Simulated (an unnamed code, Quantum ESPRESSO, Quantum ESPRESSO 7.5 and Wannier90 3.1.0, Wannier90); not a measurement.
**straight Ti chain, spacing 2.30 Å: Wannier functions and conductance**

Wanted: localised orbitals and the quantum conductance of this wire: straight Ti chain, spacing 2.30 Å.

Program: Quantum ESPRESSO 7.5 and Wannier90 3.1.0. Level of theory: plane-wave DFT, PBE, GBRV ultrasoft pseudopotentials (cross-check by the unnamed code with PAW datasets). Results are calculated unless marked as measured.

## Step 1: The structure

The cell holds 1 atom: 1 Ti. Cell: a = 8.000 Å, b = 8.000 Å, c = 2.300 Å, α = 90.0°, β = 90.0°, γ = 90.0°. Vacuum lies along a and b. The structure's axis is c.

## Step 2: Self-consistent run

Contents of scf.in:

```
&control
  prefix = 'scf'
  outdir = './out'
  pseudo_dir = './pseudo'
  calculation = 'scf'
  tprnfor = .true.
/
&system
  ibrav = 0
  nat = 1
  ntyp = 1
  ecutwfc = 34
  ecutrho = 170
  occupations = 'smearing'
  smearing = 'mv'
  degauss = 0.005
/
&electrons
  conv_thr = 1e-07
  mixing_beta = 0.4
  electron_maxstep = 120
  mixing_mode = 'local-TF'
/
ATOMIC_SPECIES
  Ti  47.8670  ti_pbe_v1.4.uspp.F.UPF
CELL_PARAMETERS angstrom
  8.00000000000000 0.00000000000000 0.00000000000000
  0.00000000000000 8.00000000000000 0.00000000000000
  0.00000000000000 0.00000000000000 2.30000000000000
ATOMIC_POSITIONS crystal
  Ti  0.000000000000 0.000000000000 0.000000000000
K_POINTS automatic
  1 1 32 0 0 0
```

Launch:

```bash
> OMP_NUM_THREADS=1 mpirun -n 2 pw.x -nk 2 -in scf.in > scf.out
```

The log of the run:

```text
Program PWSCF v.7.5 starts
[citation notice left out]

     Parallel version (MPI & OpenMP), running on       2 processor cores
     Number of MPI processes:                 2
     Threads/MPI process:                     1

     MPI processes distributed on     1 nodes
[...]
Current dimensions of program PWSCF are:
     Max number of different atomic species (ntypx) = 10
     Max number of k-points (npk) =  40000
     Max angular momentum in pseudopotentials (lmaxx) =  4
     Message from routine setup:
     using ibrav=0 with symmetry is DISCOURAGED, use correct ibrav instead

     K-points division:     npool     =       2
     Subspace diagonalization in iterative solution of the eigenvalue problem:
     a serial algorithm will be used

     G-vector sticks info
     --------------------
     sticks:   dense  smooth     PW     G-vecs:    dense   smooth      PW
     Sum        3093    2469    777                37111    26533    4769

     Using Slab Decomposition

     bravais-lattice index     =            0
     lattice parameter (alat)  =      15.1178  a.u.
     unit-cell volume          =     993.3548 (a.u.)^3
     number of atoms/cell      =            1
     number of atomic types    =            1
     number of electrons       =        12.00
     number of Kohn-Sham states=           10
     kinetic-energy cutoff     =      34.0000  Ry
     charge density cutoff     =     170.0000  Ry
     scf convergence threshold =      1.0E-07
     mixing beta               =       0.4000
     number of iterations used =            8  local-TF  mixing
     Exchange-correlation=  SLA  PW   PBX  PBC
                           (   1   4   3   4   0   0   0)

     celldm(1)=  15.117809  celldm(2)=   0.000000  celldm(3)=   0.000000
     celldm(4)=   0.000000  celldm(5)=   0.000000  celldm(6)=   0.000000

     crystal axes: (cart. coord. in units of alat)
               a(1) = (   1.000000   0.000000   0.000000 )
               a(2) = (   0.000000   1.000000   0.000000 )
               a(3) = (   0.000000   0.000000   0.287500 )

     reciprocal axes: (cart. coord. in units 2 pi/alat)
               b(1) = (  1.000000  0.000000  0.000000 )
               b(2) = (  0.000000  1.000000  0.000000 )
               b(3) = (  0.000000  0.000000  3.478261 )

     PseudoPot. # 1 for Ti read from file:
     ./pseudo/ti_pbe_v1.4.uspp.F.UPF
     Pseudo is Ultrasoft + core correction, Zval = 12.0
     Generated by new atomic code, or converted to UPF format
     Using radial grid of  851 points,  6 beta functions with:
                l(1) =   0
                l(2) =   0
                l(3) =   1
                l(4) =   1
                l(5) =   2
                l(6) =   2
     Q(r) pseudized with  6 coefficients,  rinner =    1.000   1.000   1.000
                                                       1.000   1.000

     atomic species   valence    mass     pseudopotential
     Ti               12.00    47.86700     Ti( 1.00)

     16 Sym. Ops., with inversion, found

   Cartesian axes

     site n.     atom                  positions (alat units)
         1        Ti     tau(   1) = (   0.0000000   0.0000000   0.0000000  )

     number of k points=    17  Marzari-Vanderbilt smearing, width (Ry)=  0.0050
                       cart. coord. in units 2pi/alat
        k(    1) = (   0.0000000   0.0000000   0.0000000), wk =   0.0625000
        k(    2) = (   0.0000000   0.0000000   0.1086957), wk =   0.1250000
        k(    3) = (   0.0000000   0.0000000   0.2173913), wk =   0.1250000
        k(    4) = (   0.0000000   0.0000000   0.3260870), wk =   0.1250000
        k(    5) = (   0.0000000   0.0000000   0.4347826), wk =   0.1250000
        k(    6) = (   0.0000000   0.0000000   0.5434783), wk =   0.1250000
        k(    7) = (   0.0000000   0.0000000   0.6521739), wk =   0.1250000
        k(    8) = (   0.0000000   0.0000000   0.7608696), wk =   0.1250000
        k(    9) = (   0.0000000   0.0000000   0.8695652), wk =   0.1250000
        k(   10) = (   0.0000000   0.0000000   0.9782609), wk =   0.1250000
[...]
k(   17) = (   0.0000000   0.0000000  -1.7391304), wk =   0.0625000

     Dense  grid:    37111 G-vectors     FFT dimensions: (  64,  64,  20)

     Smooth grid:    26533 G-vectors     FFT dimensions: (  60,  60,  18)

     Estimated max dynamical RAM per process >      81.24 MB

     Estimated total dynamical RAM >     153.42 MB

     Check: negative core charge=   -0.000006

     Initial potential from superposition of free atoms

     starting charge      11.0000, renormalised to      12.0000

     negative rho (up, down):  2.902E-03 0.000E+00
     Starting wfcs are   10 randomized atomic wfcs

     total cpu time spent up to now is        0.4 secs

     per-process dynamical memory:    27.0 Mb

     Self-consistent Calculation

     iteration #  1     ecut=    34.00 Ry     beta= 0.40
     Davidson diagonalization with overlap
     ethr =  1.00E-02,  avg # of iterations =  5.2

     negative rho (up, down):  1.380E-02 0.000E+00

     total cpu time spent up to now is        1.1 secs

     total energy              =    -119.02704682 Ry
     estimated scf accuracy    <       0.54561397 Ry

     iteration #  2     ecut=    34.00 Ry     beta= 0.40
[...]
negative rho (up, down):  2.485E-02 0.000E+00

[...]
total energy              =    -118.92962107 Ry
     estimated scf accuracy    <       0.21967101 Ry

     iteration #  3     ecut=    34.00 Ry     beta= 0.40
[...]
negative rho (up, down):  1.647E-02 0.000E+00

[...]
total energy              =    -118.98260150 Ry
     estimated scf accuracy    <       0.00792952 Ry

     iteration #  4     ecut=    34.00 Ry     beta= 0.40
[...]
negative rho (up, down):  9.864E-03 0.000E+00

[...]
total energy              =    -118.98353726 Ry
     estimated scf accuracy    <       0.00255654 Ry

     iteration #  5     ecut=    34.00 Ry     beta= 0.40
[...]
negative rho (up, down):  3.676E-03 0.000E+00

[...]
total energy              =    -118.98295764 Ry
     estimated scf accuracy    <       0.00169450 Ry

     iteration #  6     ecut=    34.00 Ry     beta= 0.40
[...]
negative rho (up, down):  3.438E-03 0.000E+00

[...]
total energy              =    -118.98319689 Ry
     estimated scf accuracy    <       0.00057638 Ry

     iteration #  7     ecut=    34.00 Ry     beta= 0.40
[...]
negative rho (up, down):  1.747E-03 0.000E+00

[...]
total energy              =    -118.98307918 Ry
     estimated scf accuracy    <       0.00036204 Ry

     iteration #  8     ecut=    34.00 Ry     beta= 0.40
[...]
negative rho (up, down):  1.658E-03 0.000E+00

[...]
total energy              =    -118.98317833 Ry
     estimated scf accuracy    <       0.00005226 Ry

     iteration #  9     ecut=    34.00 Ry     beta= 0.40
[...]
negative rho (up, down):  1.651E-03 0.000E+00

[...]
total energy              =    -118.98318985 Ry
     estimated scf accuracy    <       0.00004038 Ry

     iteration # 10     ecut=    34.00 Ry     beta= 0.40
[...]
negative rho (up, down):  1.642E-03 0.000E+00

[...]
total energy              =    -118.98320121 Ry
     estimated scf accuracy    <       0.00000750 Ry

     iteration # 11     ecut=    34.00 Ry     beta= 0.40
[...]
negative rho (up, down):  1.641E-03 0.000E+00

[...]
total energy              =    -118.98320239 Ry
     estimated scf accuracy    <       0.00000377 Ry

     iteration # 12     ecut=    34.00 Ry     beta= 0.40
[...]
negative rho (up, down):  1.641E-03 0.000E+00

[...]
total energy              =    -118.98320211 Ry
     estimated scf accuracy    <       0.00000127 Ry

     iteration # 13     ecut=    34.00 Ry     beta= 0.40
[...]
negative rho (up, down):  1.642E-03 0.000E+00

[...]
End of self-consistent calculation

          k = 0.0000 0.0000 0.0000 (  3285 PWs)   bands (ev):

   -58.3456 -34.8286 -34.8286 -32.8283  -3.9121  -2.3627  -1.4607  -1.3709
    -0.2612  -0.2612

          k = 0.0000 0.0000 0.1087 (  3321 PWs)   bands (ev):

   -58.3415 -34.8256 -34.8256 -32.8533  -3.8628  -2.3278  -1.4466  -1.3573
    -0.2626  -0.2626

          k = 0.0000 0.0000 0.2174 (  3304 PWs)   bands (ev):

   -58.3290 -34.8167 -34.8167 -32.9271  -3.7179  -2.2218  -1.4046  -1.3166
    -0.2722  -0.2722

          k = 0.0000 0.0000 0.3261 (  3284 PWs)   bands (ev):

   -58.3088 -34.8022 -34.8022 -33.0459  -3.4870  -2.0409  -1.3358  -1.2501
    -0.3035  -0.3034

          k = 0.0000 0.0000 0.4348 (  3288 PWs)   bands (ev):

   -58.2814 -34.7826 -34.7826 -33.2038  -3.1854  -1.7794  -1.2421  -1.1595
    -0.3769  -0.3768

          k = 0.0000 0.0000 0.5435 (  3308 PWs)   bands (ev):

   -58.2479 -34.7587 -34.7587 -33.3936  -2.8317  -1.4317  -1.1263  -1.0472
    -0.5099  -0.5099

[...]
the Fermi energy is    -1.3730 ev

!    total energy              =    -118.98320373 Ry
     estimated scf accuracy    <       0.00000007 Ry
     smearing contrib. (-TS)   =      -0.00003564 Ry
     internal energy E=F+TS    =    -118.98316809 Ry

     The total energy is F=E-TS. E is the sum of the following terms:
     one-electron contribution =    -173.20778972 Ry
     hartree contribution      =      84.13312712 Ry
     xc contribution           =     -17.98581562 Ry
     ewald contribution        =     -11.92268987 Ry

     convergence has been achieved in  13 iterations

     negative rho (up, down):  1.642E-03 0.000E+00

     Forces acting on atoms (cartesian axes, Ry/au):

     atom    1 type  1   force =     0.00000000    0.00000000    0.00000000

     Total force =     0.000000     Total SCF correction =     0.000000

[...]
=------------------------------------------------------------------------------=
   JOB DONE.
=------------------------------------------------------------------------------=
```

It took 7.9 s on 2 MPI ranks of Arm Neoverse V2, shared host; peak memory 0.2 GiB.

Read from the output:

```
free energy  : -1618.8490 eV
Fermi energy : -1.373 eV
```

The program's own clock; routines nest. Time by routine:

```tsv
routine	wall time (s)	calls
PWSCF	7.33	1
electrons	6.84	1
c_bands	3.15	13
cegterg	2.93	117
h_psi	2.49	436
fftw	2.46	7252
vloc_psi	2.31	436
mix_rho	1.41	13
sum_band	1.29	13
ffts	0.78	1339
newd	0.76	14
init_run	0.32	1
v_of_rho	0.29	14
calbec	0.13	589
```

The run needed 13 iterations to bring the estimated error under 1e-07 Ry.

## Step 3: Full uniform mesh without symmetry

Wannier90 needs the states on a whole uniform mesh, listed point by point, without symmetry.

Contents of nscf.in:

```
&control
  prefix = 'nscf'
  outdir = './out'
  pseudo_dir = './pseudo'
  calculation = 'nscf'
/
&system
  ibrav = 0
  nat = 1
  ntyp = 1
  ecutwfc = 34
  ecutrho = 170
  occupations = 'smearing'
  smearing = 'mv'
  degauss = 0.005
  nosym = .true.
  noinv = .true.
  nbnd = 21
/
&electrons
  conv_thr = 1e-09
  mixing_beta = 0.4
  electron_maxstep = 120
  mixing_mode = 'local-TF'
  diago_full_acc = .true.
/
ATOMIC_SPECIES
  Ti  47.8670  ti_pbe_v1.4.uspp.F.UPF
CELL_PARAMETERS angstrom
  8.00000000000000 0.00000000000000 0.00000000000000
  0.00000000000000 8.00000000000000 0.00000000000000
  0.00000000000000 0.00000000000000 2.30000000000000
ATOMIC_POSITIONS crystal
  Ti  0.000000000000 0.000000000000 0.000000000000
K_POINTS crystal
16
  0.0000000000 0.0000000000 0.0000000000 0.0625
  0.0000000000 0.0000000000 0.0625000000 0.0625
  0.0000000000 0.0000000000 0.1250000000 0.0625
  0.0000000000 0.0000000000 0.1875000000 0.0625
  0.0000000000 0.0000000000 0.2500000000 0.0625
  0.0000000000 0.0000000000 0.3125000000 0.0625
  0.0000000000 0.0000000000 0.3750000000 0.0625
  0.0000000000 0.0000000000 0.4375000000 0.0625
  0.0000000000 0.0000000000 0.5000000000 0.0625
  0.0000000000 0.0000000000 0.5625000000 0.0625
  0.0000000000 0.0000000000 0.6250000000 0.0625
  0.0000000000 0.0000000000 0.6875000000 0.0625
  0.0000000000 0.0000000000 0.7500000000 0.0625
  0.0000000000 0.0000000000 0.8125000000 0.0625
  0.0000000000 0.0000000000 0.8750000000 0.0625
  0.0000000000 0.0000000000 0.9375000000 0.0625
```

Launch:

```bash
> cp -r out/scf.save out/nscf.save
> cp out/scf.xml out/nscf.xml
> OMP_NUM_THREADS=1 mpirun -n 2 pw.x -nk 1 -in nscf.in > nscf.out
```

The log of the run:

```text
[banner, memory and clock lines left out]
Program PWSCF v.7.5 starts
[citation notice left out]

[...]
bravais-lattice index     =            0
     lattice parameter (alat)  =      15.1178  a.u.
     unit-cell volume          =     993.3548 (a.u.)^3
     number of atoms/cell      =            1
     number of atomic types    =            1
     number of electrons       =        12.00
     number of Kohn-Sham states=           21
     kinetic-energy cutoff     =      34.0000  Ry
     charge density cutoff     =     170.0000  Ry
     Exchange-correlation=  SLA  PW   PBX  PBC
                           (   1   4   3   4   0   0   0)

[...]
PseudoPot. # 1 for Ti read from file:
     ./pseudo/ti_pbe_v1.4.uspp.F.UPF
     Pseudo is Ultrasoft + core correction, Zval = 12.0
     Generated by new atomic code, or converted to UPF format
     Using radial grid of  851 points,  6 beta functions with:
                l(1) =   0
                l(2) =   0
                l(3) =   1
                l(4) =   1
                l(5) =   2
                l(6) =   2
     Q(r) pseudized with  6 coefficients,  rinner =    1.000   1.000   1.000
                                                       1.000   1.000

     atomic species   valence    mass     pseudopotential
     Ti               12.00    47.86700     Ti( 1.00)

     No symmetry found

[...]
number of k points=    16  Marzari-Vanderbilt smearing, width (Ry)=  0.0050
[...]
Dense  grid:    37111 G-vectors     FFT dimensions: (  64,  64,  20)

     Smooth grid:    26533 G-vectors     FFT dimensions: (  60,  60,  18)

     Check: negative core charge=   -0.000006

     The potential is recalculated from file :
     ./out/nscf.save/charge-density

     negative rho (up, down):  1.642E-03 0.000E+00
     Starting wfcs are   10 randomized atomic wfcs +   11 random wfcs

     Band Structure Calculation
     Davidson diagonalization with overlap

     ethr =  8.33E-12,  avg # of iterations = 38.9

     End of band structure calculation

          k = 0.0000 0.0000 0.0000 (  3285 PWs)   bands (ev):

   -58.3473 -34.8300 -34.8300 -32.8306  -3.9139  -2.3645  -1.4622  -1.3720
    -0.2620  -0.2620   1.6341   2.5494   2.6103   2.6103   4.0592   4.0592
     4.4342   4.7890   7.6622   7.6622   8.6994

          k = 0.0000 0.0000 0.2174 (  3304 PWs)   bands (ev):

   -58.3307 -34.8181 -34.8181 -32.9294  -3.7197  -2.2236  -1.4060  -1.3178
    -0.2731  -0.2731   1.7404   2.4765   2.4765   2.6478   4.2149   4.2149
     4.5253   4.8972   7.8301   7.8301   8.7828

[...]
the Fermi energy is    -1.3481 ev
     (compare with:    -1.3730 eV, computed in scf)

[...]
```

The job ended after 6 s (2 MPI ranks; peak memory 0.1 GiB).

Numbers from this step:

* Fermi energy: -1.348 eV

The program's own clock; routines nest. Time by routine:

```tsv
routine	wall time (s)	calls
PWSCF	5.48	1
electrons	5.26	1
c_bands	5.26	1
cegterg	5.04	38
h_psi	3.72	677
vloc_psi	3.51	677
fftw	3.23	14398
cdiaghg	0.26	639
init_run	0.14	1
h_psi:calbec	0.11	677
calbec	0.1	677
s_psi	0.09	677
add_vuspsi	0.09	677
newd	0.06	1
```

[end of part 1 of 5]

[Logs are printed without paths, hosts, clocks, repeated set-up lines and the standing remarks that a program may print on its own settings, such as how far it seeks lower states.]

[Hosts, paths, dates, database ids (printed as entryN), source tags and the programs' standing remarks are cut or masked in the printed files.]

[Maps of the electrostatic potential energy from the unnamed code leave out the sawtooth potential of an applied field or a dipole correction, so their vacuum need not be flat; planar profiles and work functions include it.]
